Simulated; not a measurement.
# Se on Mo(110): change of the work function, part 3 of 5

How does Se on the longbridge site change the work function of Mo(110) as the layer fills?

Plane-wave DFT, PBE, built-in PAW (the session's first sound run).

So far, work function, upper face (eV): step 2 (the clean slab) 4.60; step 3 (37 atoms, coverage 0.111 ML, cell 3x3) 4.63.

## (4) The covered slab, k-mesh 6×6×1, coverage 0.25 ML

System of this step: Se/Mo(110). The cell holds 17 atoms: 16 Mo and 1 Se. Cell: a = 5.456 Å, b = 5.456 Å, c = 27.031 Å, α = 90.0°, β = 90.0°, γ = 70.5°. Vacuum lies along c.

Another coverage, to see how the dipoles act on each other as their distance changes.

File input.yaml:

```yaml
crystal:
  lattice:
    - [4.4547727214, -3.15, 0.0]
    - [4.4547727214, 3.15, 0.0]
    - [0.0, 0.0, 27.0307508342]
  atoms:
    - { symbol: Mo, position: [0.0, 0.0, 0.3329541253] }
    - { symbol: Mo, position: [0.25, 0.25, 0.4153560672] }
    - { symbol: Mo, position: [0.0, 0.0, 0.4985805316] }
    - { symbol: Mo, position: [0.25, 0.25, 0.5779772061] }
    - { symbol: Mo, position: [0.0, 0.5, 0.3329541253] }
    - { symbol: Mo, position: [0.25, 0.75, 0.4153560672] }
    - { symbol: Mo, position: [0.0, 0.5, 0.4985805316] }
    - { symbol: Mo, position: [0.25, 0.75, 0.5779772061] }
    - { symbol: Mo, position: [0.5, 0.0, 0.3329541253] }
    - { symbol: Mo, position: [0.75, 0.25, 0.4153560672] }
    - { symbol: Mo, position: [0.5, 0.0, 0.4985805316] }
    - { symbol: Mo, position: [0.75, 0.25, 0.5779772061] }
    - { symbol: Mo, position: [0.5, 0.5, 0.3329541253] }
    - { symbol: Mo, position: [0.75, 0.75, 0.4153560672] }
    - { symbol: Mo, position: [0.5, 0.5, 0.4985805316] }
    - { symbol: Mo, position: [0.75, 0.75, 0.5779772061] }
    - { symbol: Se, position: [0.0, 0.0, 0.6670458747] }
kpoints:
  mp_grid: { grid: [6, 6, 1] }
hamiltonian:
  xc: pbe
scf:
  occupations: { method: fermi_dirac, width: 0.1 }
  convergence: { dr2_threshold: 1.0e-08 }
efield:
  axis: 3
  dipole_correction: true
  ramp_position: 0.97
  ramp_width: 0.06
relax:
  f_tol: 0.02
  max_steps: 60
  constraints: [{ sites: [0, 1, 4, 5, 8, 9, 12, 13] }]
output:
  bader: true
  dos: { projected: true, e_range: [-8, 4] }
  write_potential: true
  write_density: true
  volumetric_format: npy
  elf: true
```

Command:

```
$ dft run input.yaml --threads 4 --pin off --max-ram 12288MiB --backend cpu --events-out ev --progress --plain --runs-dir out
```

Numbers of over 12 decimals in the logs are rounded to 6 here.

Output:

```text
[...]
Crystal: 17 atoms, lattice volume = 758.620 Å³
Basis set: ecut = 420 eV, 14823 PW (Γ), exchange–correlation on 80×80×384 points (8 copies of the dense FFT grid, shifted against one another)
Bands: 144, of which v1, the nominal top of the filled ones, is band 120 counted from 1 (119 counted from 0)
Symmetry: 4 space group operations
[...]
k-points: 13 of 36
[...]
SCF iter   1: F=—  HF=-84757.716657 eV  |F-HF|=—  |Δ(HF+E_count)|=         —  Δρ=3.33e-3  dr2=2.49e-1  ethr=1.77e-3  p=-0.018 e·Å  D=-4.24e-3 V/Å  ΔV_dip=0.11 eV  dr2_dipole=2.15e-3  V_vac-E_F(+/−)=4.92/4.80 eV  ⟨swp⟩=9.1  Hψ=9155  notcnv=0
[...]
SCF iter  10: F=-84757.703238 eV  HF=-84757.703238 eV  |F-HF|=8.54e-9  |Δ(HF+E_count)|=   1.03e-8  Δρ=4.04e-7  dr2=2.79e-9  ethr=4.17e-12  p=-0.096 e·Å  D=-2.29e-2 V/Å  ΔV_dip=0.62 eV  dr2_dipole=9.43e-10  V_vac-E_F(+/−)=5.26/4.64 eV  ⟨swp⟩=11.3  Hψ=13779  notcnv=0
SCF 1 converged in 10 iterations: F = -84757.703238 eV  dr2 = 2.79e-9
[...]
relax step   1: F+E_penalty+E_count = -84757.70323821 eV  Δ(F+E_penalty+E_count) = +0.000e0 eV  max|allowed force component| = 3.183e0 eV/Å  Δτ_max = 0.0000 Å  (10 SCF iters, accepted)
[...]
SCF iter  10: F=-84758.382837 eV  HF=-84758.382837 eV  |F-HF|=4.15e-9  |Δ(HF+E_count)|=   1.46e-8  Δρ=3.18e-7  dr2=1.32e-9  ethr=4.17e-12  p=-0.044 e·Å  D=-1.05e-2 V/Å  ΔV_dip=0.28 eV  dr2_dipole=2.22e-10  V_vac-E_F(+/−)=4.92/4.64 eV  ⟨swp⟩=11.2  Hψ=13402  notcnv=0
SCF 2 converged in 10 iterations: F = -84758.382837 eV  dr2 = 1.32e-9
relax step   2: F+E_penalty+E_count = -84758.38283721 eV  Δ(F+E_penalty+E_count) = -6.796e-1 eV  max|allowed force component| = 2.141e0 eV/Å  Δτ_max = 0.1949 Å  (10 SCF iters, accepted)
SCF iter   1: F=—  HF=-84758.720549 eV  |F-HF|=—  |Δ(HF+E_count)|=         —  Δρ=3.38e-3  dr2=1.66e-1  ethr=1.42e-3  p=-0.044 e·Å  D=-1.05e-2 V/Å  ΔV_dip=0.28 eV  dr2_dipole=1.99e-2  V_vac-E_F(+/−)=4.92/4.64 eV  ⟨swp⟩=4.6  Hψ=3652  notcnv=0
[...]
SCF iter  10: F=-84758.692892 eV  HF=-84758.692892 eV  |F-HF|=6.37e-9  |Δ(HF+E_count)|=   6.00e-9  Δρ=2.76e-7  dr2=1.22e-9  ethr=4.17e-12  p=-0.006 e·Å  D=-1.43e-3 V/Å  ΔV_dip=0.04 eV  dr2_dipole=2.13e-10  V_vac-E_F(+/−)=4.69/4.65 eV  ⟨swp⟩=10.5  Hψ=12993  notcnv=0
SCF 3 converged in 10 iterations: F = -84758.692892 eV  dr2 = 1.22e-9
relax step   3: F+E_penalty+E_count = -84758.69289240 eV  Δ(F+E_penalty+E_count) = -3.101e-1 eV  max|allowed force component| = 4.237e-1 eV/Å  Δτ_max = 0.1993 Å  (10 SCF iters, accepted)
[...]
relax step   4: F+E_penalty+E_count = -84758.66659906 eV  Δ(F+E_penalty+E_count) = +2.629e-2 eV  max|allowed force component| = 7.937e-1 eV/Å  Δτ_max = 0.1666 Å  (10 SCF iters, rejected (line search))
[...]
relax step   5: F+E_penalty+E_count = -84758.74066274 eV  Δ(F+E_penalty+E_count) = -4.777e-2 eV  max|allowed force component| = 8.565e-2 eV/Å  Δτ_max = 0.0825 Å  (9 SCF iters, accepted)
SCF iter   1: F=—  HF=-84758.742958 eV  |F-HF|=—  |Δ(HF+E_count)|=         —  Δρ=1.10e-3  dr2=2.45e-2  ethr=4.40e-5  p=0.001 e·Å  D=2.96e-4 V/Å  ΔV_dip=-0.01 eV  dr2_dipole=2.68e-3  V_vac-E_F(+/−)=4.65/4.65 eV  ⟨swp⟩=2.1  Hψ=3233  notcnv=0
[...]
SCF iter   8: F=-84758.742402 eV  HF=-84758.742402 eV  |F-HF|=8.53e-9  |Δ(HF+E_count)|=   2.61e-8  Δρ=3.96e-7  dr2=1.63e-9  ethr=4.17e-12  p=0.003 e·Å  D=6.81e-4 V/Å  ΔV_dip=-0.02 eV  dr2_dipole=6.10e-11  V_vac-E_F(+/−)=4.64/4.66 eV  ⟨swp⟩=10.5  Hψ=13522  notcnv=0
SCF 6 converged in 8 iterations: F = -84758.742402 eV  dr2 = 1.63e-9
relax step   6: F+E_penalty+E_count = -84758.74240235 eV  Δ(F+E_penalty+E_count) = -1.740e-3 eV  max|allowed force component| = 1.354e-2 eV/Å  Δτ_max = 0.0248 Å  (8 SCF iters, accepted)
[...]
WARN: The output density's exchange-correlation potential varies sharply where the density is thin. Do not read a vacuum level from v_tot or v_xc, or from such a field of the output density. On a cell that repeats whose density bears no net charge and no dipole along the vacuum's axis use v_es (v_loc + v_h of the components); under efield.dipole_correction with no amplitude use v_es + v_field, which holds any externa [...]
SCF converged after 8 iterations
Free energy (F): -84758.742402 eV
[...]
Internal energy: -84758.308773 eV  (E = F + TS)
E sigma→0 (E₀):  -84758.525588 eV
Entropy (-TS):   -0.433629 eV (-25.508 meV/atom)
Fermi energy:    4.342944 eV
Dipole field:    D = 0.000676 V/Å  (p = 0.002834 e·Å, saw-weighted, corrected)
Work function:   Φ+ = 4.6383 eV   Φ− = 4.6565 eV
[...]
--- Forces (eV/Å), atoms counted from 1 ---
  atom   1  Mo     0.00000000     0.00000000     0.40136955
  atom   2  Mo    -0.10984755     0.00000000    -0.70515009
  atom   3  Mo     0.00000000     0.00000000     0.01353538
  atom   4  Mo    -0.00082841     0.00000000     0.01129594
  atom   5  Mo     0.00000000     0.00000000     0.61611781
  atom   6  Mo     0.00000000    -0.02400675    -0.36097151
  atom   7  Mo     0.00000000     0.00000000     0.01098688
  atom   8  Mo     0.00000000    -0.00436437    -0.00011577
  atom   9  Mo    -0.00000000     0.00000000     0.61611781
  atom  10  Mo     0.00000000     0.02400675    -0.36097151
  atom  11  Mo     0.00000000     0.00000000     0.01098688
  atom  12  Mo     0.00000000     0.00436437    -0.00011577
  atom  13  Mo     0.00000000     0.00000000     0.43477097
  atom  14  Mo     0.10984755     0.00000000    -0.70515009
  atom  15  Mo     0.00000000     0.00000000     0.00126411
  atom  16  Mo     0.00082841     0.00000000     0.01129594
  atom  17  Se     0.00000000     0.00000000     0.00473256
  max |Σ_I F_I| component: 9.10e-7 eV/Å
--- Band table (eV; the first three rows and the last of 13) ---
  k-point 0: bands = [... 116 lower, 4.7463, 5.0173, 5.1153, 5.2185, 5.2467, 5.4416, 5.4960, 5.5441, ... 20 higher]
  k-point 1: bands = [... 116 lower, 4.6041, 4.7677, 4.8417, 4.9671, 5.1013, 5.1813, 5.2545, 5.2899, ... 20 higher]
  k-point 2: bands = [... 116 lower, 3.8690, 3.9866, 4.0565, 4.3821, 4.5739, 4.7675, 4.9140, 5.0155, ... 20 higher]
  k-point 12: bands = [... 116 lower, 3.5543, 3.5856, 3.6270, 3.6308, 3.6672, 3.7018, 3.7900, 4.1512, ... 20 higher]
--- Relaxed structure (6 steps of the walk, 5 accepted, 0 SCFs on fresh bases) ---
  F+E_penalty+E_count = -84758.74240235 eV   max|allowed force component| = 1.354e-2 eV/Å
  atoms:
    - { symbol: Mo, position: [0.0, 0.0, 0.3329541253] }
    - { symbol: Mo, position: [0.25, 0.25, 0.4153560672] }
    - { symbol: Mo, position: [0.0, 0.0, 0.498293] }
    - { symbol: Mo, position: [0.251169, 0.251169, 0.580021] }
    - { symbol: Mo, position: [0.0, 0.5, 0.3329541253] }
    - { symbol: Mo, position: [0.25, 0.75, 0.4153560672] }
    - { symbol: Mo, position: [0.0, 0.5, 0.499582] }
    - { symbol: Mo, position: [0.262596, 0.737404, 0.578222] }
    - { symbol: Mo, position: [0.5, 0.0, 0.3329541253] }
    - { symbol: Mo, position: [0.75, 0.25, 0.4153560672] }
    - { symbol: Mo, position: [0.5, 0.0, 0.499582] }
    - { symbol: Mo, position: [0.737404, 0.262596, 0.578222] }
    - { symbol: Mo, position: [0.5, 0.5, 0.3329541253] }
    - { symbol: Mo, position: [0.75, 0.75, 0.4153560672] }
    - { symbol: Mo, position: [0.5, 0.5, 0.496073] }
    - { symbol: Mo, position: [0.748831, 0.748831, 0.580021] }
    - { symbol: Se, position: [0.0, 0.0, 0.648494] }
--- Bader charges: 17 sites ---
  site symbol  charge [e]  shift [e]
     0     Mo     -0.0635     0.0000
     1     Mo      0.0513     0.0000
     2     Mo      0.0541     0.0000
     3     Mo      0.1166     0.0000
     4     Mo     -0.0515     0.0000
     5     Mo      0.0474     0.0000
     6     Mo      0.0727     0.0000
     7     Mo      0.1369     0.0002
     8     Mo     -0.0515     0.0000
     9     Mo      0.0474     0.0000
    10     Mo      0.0728     0.0000
    11     Mo      0.1369     0.0002
    12     Mo     -0.0553     0.0000
    13     Mo      0.0513     0.0000
    14     Mo      0.0124     0.0001
    15     Mo      0.1166     0.0000
    16     Se     -0.6946     0.0004
  estimated error of the sums over rays = 7.0e-4 e
```

Elapsed: 5.2 min, on 4 threads of Arm Neoverse V2, shared host; peak memory 3.1 GiB; 20 min of CPU time.

The steps of the relaxation:

```tsv
step	energy less that of the first step (eV)	largest force component (eV/Å)
1	0.0000	3.1829
2	-0.6796	2.1414
3	-0.9897	0.4237
4	-0.9634	0.7937
5	-1.0374	0.0857
6	-1.0392	0.0135
```

Relaxation step 4 was tried and not accepted.

Forces are held to the 4 operations that the run works with; a distortion that breaks them can't arise in this run.

The atoms that moved most (Å):

```tsv
atom	dx	dy	dz	length
Se17	0.000	0.000	-0.501	0.501
Mo12	0.000	0.079	0.007	0.080
Mo8	0.000	-0.079	0.007	0.080
Mo15	0.000	0.000	-0.068	0.068
Mo16	-0.010	0.000	0.055	0.056
Mo4	0.010	0.000	0.055	0.056
Mo7	0.000	0.000	0.027	0.027
Mo11	0.000	0.000	0.027	0.027
```

Final coordinates:

```xyz
17
Lattice="4.4548 -3.1500 0.0000 4.4548 3.1500 0.0000 0.0000 0.0000 27.0308" Properties=species:S:1:pos:R:3
Mo    0.0000    0.0000    9.0000
Mo    2.2274    0.0000   11.2274
Mo    0.0000    0.0000   13.4692
Mo    2.2378    0.0000   15.6784
Mo    2.2274    1.5750    9.0000
Mo    4.4548    1.5750   11.2274
Mo    2.2274    1.5750   13.5041
Mo    4.4548    1.4956   15.6298
Mo    2.2274   -1.5750    9.0000
Mo    4.4548   -1.5750   11.2274
Mo    2.2274   -1.5750   13.5041
Mo    4.4548   -1.4956   15.6298
Mo    4.4548    0.0000    9.0000
Mo    6.6822    0.0000   11.2274
Mo    4.4548    0.0000   13.4092
Mo    6.6717    0.0000   15.6784
Se    0.0000    0.0000   17.5293
```

Numbers from this step:

| Item | Value |
| --- | --- |
| energy at zero smearing | -84758.5256 eV |
| work function, upper face | 4.638 eV |
| dipole along the normal | 0.002834 e·Å |

The density of states has structure finer than the step of the table below, so its rows give means over 0.2 eV, whole bins alone (the curve runs from -8 to 1.47 eV). Peaks (eV: height): -3.82: 26.8, -3.49: 26.8, -3.10: 28.2, -2.74: 40.1, -2.65: 25.7, -2.02: 35.4, 1.14: 29.2.

The density of states by energy, zero at the Fermi level; means over each step:

energy (eV), density of states (states/eV a cell) and a bar:
```
     -7.0        0.0 
     -6.8        0.1 
     -6.6        0.9 #
     -6.4        0.9 #
     -6.2        1.0 #
     -6.0        1.1 #
     -5.8        1.2 #
     -5.6        1.6 ##
     -5.4        3.1 ###
     -5.2        4.9 #####
     -5.0        9.8 ###########
     -4.8       18.4 ####################
     -4.6       17.1 ###################
     -4.4       20.2 ######################
     -4.2       20.8 #######################
     -4.0       19.0 #####################
     -3.8       23.8 ##########################
     -3.6       21.3 #######################
     -3.4       18.8 #####################
     -3.2       23.7 ##########################
     -3.0       24.7 ###########################
     -2.8       27.4 ##############################
     -2.6       22.1 ########################
     -2.4       19.0 #####################
     -2.2       21.4 #######################
     -2.0       21.9 ########################
     -1.8       23.4 ##########################
     -1.6       22.4 #########################
     -1.4       21.7 ########################
     -1.2       17.9 ####################
     -1.0       15.0 ################
     -0.8       13.6 ###############
     -0.6       11.7 #############
     -0.4       12.9 ##############
     -0.2       11.5 #############
      0.0       12.3 #############
      0.2       16.1 ##################
      0.4       19.0 #####################
      0.6       21.3 #######################
      0.8       22.3 ########################
      1.0       24.2 ##########################
      1.2       25.1 ###########################
```

Projected DOS per atom over height of the atomic layer and energy from the Fermi level. Layers: Mo4 Mo4 Mo4 Mo4 Se from below.

Ten even steps from '0' (0.00 states/eV) to '9' (1.81 states/eV), each cell a mean:
```
78781
77771
85561
63241
62240
62251
94472
86773
76774
87674
69966
56675
78657
38859
26746
01212
00000
00000
00000
00000
00000
00000
```
Columns: height of the atomic layer (Å) from 9 to 17.5 (not evenly spaced); rows upwards: energy from the Fermi level (eV) from -7.96 to 1.45.

Electrostatic potential energy in the ca plane at fractional y = 0.000, with atoms of Mo and Se within 0.2 Å of it. With pseudopotentials it is smooth inside the atoms' cores, unlike the true potential.

Values in eV, 8 rows by 16 columns, each cell a mean:
```
-54 -13   4   3 -35 -41   3   4 -10 -11   5   9   9   9   9   9
 -6   3   2   4  -2  -3   4   2   2   1   8   9   9   9   9   9
-17   0   2   4  -8 -12   4   3   7   8   9   9   9   9   9   9
-63 -17   4   4 -41 -52   2   5   8   9   9   9   9   9   9   9
-54 -13   4   4 -33 -43   2   4   7   9   9   9   9   9   9   9
 -6   3   2   4  -1  -3   4   2   6   8   9   9   9   9   9   9
-17   0   2   4  -9 -11   4   3  -2  -5   7   9   9   9   9   9
-63 -17   4   3 -43 -50   2   4 -10  -9   4   9   9   9   9   9
```
Columns run along c (16.0 Å, from fractional 0.32 to 0.91 of the cell; values clipped at the 3rd and 97th percentile), rows up along a (5.5 Å). Atoms in or near the plane, at fractional coordinates: Mo at (0.33, 0.00), Mo at (0.50, 0.00), Mo at (0.33, 0.50), Mo at (0.50, 0.50), Se at (0.65, 0.00).

ELF in the ca plane at fractional y = 0.000, with atoms of Mo and Se within 0.2 Å of it. It is the smooth field of the valence electrons, not physical close to the nuclei.

Ten even steps from '0' (0.00) to '9' (0.86), each cell a mean:
```
86763443443487773343357744899852000000000000
67633433343257742343247888999741000000000000
34334433344333323433335788887521000000000000
33334433345433334433334566664210000000000000
34324433344334323433333333321000000000000000
77633433343257752333333211000000000000000000
86763443443477773343344210000000000000000000
74763443443485584344444310000000000000000000
88853443343368863343343210000000000000000000
56423433344235532433333222110000000000000000
33334433345433334433333455543100000000000000
33334433345433334433334678876420000000000000
56423433344235532443236888998631000000000000
88853443343378862343247766999752000000000000
74763444443585584343357622799852000000000000
```
Columns run along c (16.0 Å, from fractional 0.32 to 0.91 of the cell), rows up along a (5.5 Å). Atoms in or near the plane, at fractional coordinates: Mo at (0.33, 0.00), Mo at (0.50, 0.00), Mo at (0.33, 0.50), Mo at (0.50, 0.50), Se at (0.65, 0.00).

Valence density in the ca plane at fractional y = 0.000, with atoms of Mo and Se within 0.2 Å of it. It is the smooth field of the valence electrons, not physical close to the nuclei.

Values in e/Å³, 8 rows by 16 columns, each cell a mean:
```
 4  1  0  0  3  3  0  0  3  6  0  0  0  0  0  0
 1  0  0  0  0  1  0  0  0  0  0  0  0  0  0  0
 1  0  0  0  1  1  0  0  0  0  0  0  0  0  0  0
 6  1  0  0  3  4  0  0  0  0  0  0  0  0  0  0
 4  1  0  0  2  3  0  0  0  0  0  0  0  0  0  0
 1  0  0  0  0  1  0  0  0  0  0  0  0  0  0  0
 1  0  0  0  1  1  0  0  1  1  0  0  0  0  0  0
 6  1  0  0  3  4  0  0  5 12  0  0  0  0  0  0
```
Columns run along c (16.0 Å, from fractional 0.32 to 0.91 of the cell), rows up along a (5.5 Å). Atoms in or near the plane, at fractional coordinates: Mo at (0.33, 0.00), Mo at (0.50, 0.00), Mo at (0.33, 0.50), Mo at (0.50, 0.50), Se at (0.65, 0.00).

The relaxation took 6 steps and lowered the energy by 1.0 eV; the largest force on the free atoms ends at 0.014 eV/Å.

By hand: a sheet of dipoles makes a step −p/(ε₀A) in the electron's potential. With e/ε₀ = 180.95 V·Å, p = 0.002834 e·Å and A = 28.07 Å², that is −180.95 × (0.002834) / 28.07 = -0.018 eV, and the two vacuum levels of the run differ by -0.018 eV.

The covered face has 4.64 eV, +0.04 eV against the clean one; the bare back face has moved by -0.04 eV, a measure of how thin the slab is.

## (5) The covered slab, k-mesh 6×6×1, coverage 0.5 ML

System of this step: Se/Mo(110). The cell holds 18 atoms: 16 Mo and 2 Se. Cell: a = 5.456 Å, b = 5.456 Å, c = 27.031 Å, α = 90.0°, β = 90.0°, γ = 70.5°. Vacuum lies along c.

Another coverage, to see how the dipoles act on each other as their distance changes.

Changes to input.yaml since step 4:

```diff
@@ -23,2 +23,3 @@
     - { symbol: Se, position: [0.0, 0.0, 0.6670458747] }
+    - { symbol: Se, position: [0.5, 0.5, 0.6670458747] }
 kpoints:
@@ -45,2 +46 @@
   volumetric_format: npy
-  elf: true
```

Output:

```text
[...]
Crystal: 18 atoms, lattice volume = 758.620 Å³
Basis set: ecut = 420 eV, 14823 PW (Γ), exchange–correlation on 80×80×384 points (8 copies of the dense FFT grid, shifted against one another)
Bands: 154, of which v1, the nominal top of the filled ones, is band 128 counted from 1 (127 counted from 0)
Symmetry: 8 space group operations
[...]
2     Mo      0.0080     0.0000
     3     Mo      0.2373     0.0000
     4     Mo     -0.0519     0.0000
     5     Mo      0.0484     0.0000
     6     Mo      0.0729     0.0000
     7     Mo      0.2655     0.0004
[...]
14     Mo      0.0080     0.0000
    15     Mo      0.2374     0.0000
    16     Se     -0.5690     0.0004
    17     Se     -0.5690     0.0004
  estimated error of the sums over rays = 6.7e-4 e
[key lines of the parts left out:]
SCF converged after 7 iterations
Free energy (F): -90230.038204 eV
Fermi energy:    4.836994 eV
Dipole field:    D = 0.006296 V/Å  (p = 0.026395 e·Å, saw-weighted, corrected)
Work function:   Φ+ = 4.4528 eV   Φ− = 4.6230 eV
```

The job ended after 5.5 min (4 threads; peak memory 3.2 GiB; 21 min of CPU time).

Step by step:

```tsv
step	energy less that of the first step (eV)	largest force component (eV/Å)
1	0.0000	2.6998
2	-1.4752	2.0409
3	-1.9374	1.0996
4	-1.8751	0.7367
5	-2.0237	0.2668
6	-2.0292	0.0171
```

Relaxation step 4 was tried and not accepted.

Forces are held to the 8 operations that the run works with; a distortion that breaks them can't arise in this run.

The atoms that moved most (Å):

```tsv
atom	dx	dy	dz	length
Se18	0.000	0.000	-0.456	0.456
Se17	0.000	0.000	-0.456	0.456
Mo4	0.000	0.000	0.130	0.130
Mo16	0.000	0.000	0.130	0.130
Mo15	0.000	0.000	-0.074	0.074
Mo3	0.000	0.000	-0.074	0.074
Mo7	0.000	0.000	0.052	0.052
Mo11	0.000	0.000	0.052	0.052
```

Final coordinates:

```cif
data_structure
_symmetry_space_group_name_H-M 'P 1'
_symmetry_Int_Tables_number 1
_cell_length_a 5.4560
_cell_length_b 5.4560
_cell_length_c 27.0308
_cell_angle_alpha 90.000
_cell_angle_beta 90.000
_cell_angle_gamma 70.529
_cell_volume 758.62
loop_
_atom_site_label
_atom_site_type_symbol
_atom_site_fract_x
_atom_site_fract_y
_atom_site_fract_z
_atom_site_occupancy
Mo1 Mo 0.00000 0.00000 0.33295 1
Mo2 Mo 0.25000 0.25000 0.41536 1
Mo3 Mo 0.00000 0.00000 0.49585 1
Mo4 Mo 0.25000 0.25000 0.58280 1
Mo5 Mo 0.00000 0.50000 0.33295 1
Mo6 Mo 0.25000 0.75000 0.41536 1
Mo7 Mo 0.00000 0.50000 0.50049 1
Mo8 Mo 0.25000 0.75000 0.57812 1
Mo9 Mo 0.50000 0.00000 0.33295 1
Mo10 Mo 0.75000 0.25000 0.41536 1
Mo11 Mo 0.50000 0.00000 0.50049 1
Mo12 Mo 0.75000 0.25000 0.57812 1
Mo13 Mo 0.50000 0.50000 0.33295 1
Mo14 Mo 0.75000 0.75000 0.41536 1
Mo15 Mo 0.50000 0.50000 0.49585 1
Mo16 Mo 0.75000 0.75000 0.58280 1
Se17 Se 0.00000 0.00000 0.65019 1
Se18 Se 0.50000 0.50000 0.65019 1
```

The density of states has structure finer than the step of the table below, so its rows give means over 0.25 eV, whole bins alone (the curve runs from -8 to 1.68 eV). Peaks (eV: height): -3.160: 33.6, -3.070: 47.3, -2.740: 38.5, -2.170: 32.3, -1.800: 29.7, 0.090: 31.2, 1.530: 28.9.

Table of density of states by energy, zero at the Fermi level; means over each step:

```tsv
energy (eV)	density of states (states/eV a cell)
-7.00	0
-6.75	0.266
-6.50	0.963
-6.25	0.993
-6.00	1.23
-5.75	3.02
-5.50	6.11
-5.25	8.14
-5.00	12.7
-4.75	18.2
-4.50	19.8
-4.25	21.6
-4.00	20.7
-3.75	21.2
-3.50	15.5
-3.25	24.7
-3.00	27.7
-2.75	27.0
-2.50	19.3
-2.25	23.8
-2.00	22.8
-1.75	25.1
-1.50	21.5
-1.25	17.5
-1.00	14.2
-0.75	13.4
-0.50	13.3
-0.25	9.97
0.00	13.1
0.25	17.2
0.50	19.8
0.75	21.2
1.00	23.6
1.25	23.9
1.50	23.1
```

The relaxation took 6 steps and lowered the energy by 2.0 eV; the largest force on the free atoms ends at 0.017 eV/Å.

The covered face has 4.45 eV, -0.15 eV against the clean one; the bare back face has moved by -0.07 eV, a measure of how thin the slab is.

[end of part 3 of 5]

[Logs are printed without paths, hosts, clocks, repeated set-up lines and the standing remarks that a program may print on its own settings, such as how far it seeks lower states.]

[Hosts, paths, dates, database ids (printed as entryN), source tags and the programs' standing remarks are cut or masked in the printed files.]

[Maps of the electrostatic potential energy from the program leave out the sawtooth potential of an applied field or a dipole correction, so their vacuum need not be flat; planar profiles and work functions include it.]

[The density of states shown here was stored with 400 of the rows of the run's finer table, so its peaks can read low, often by over a quarter, or be missed, and its means over a window can be off by a tenth or more.]
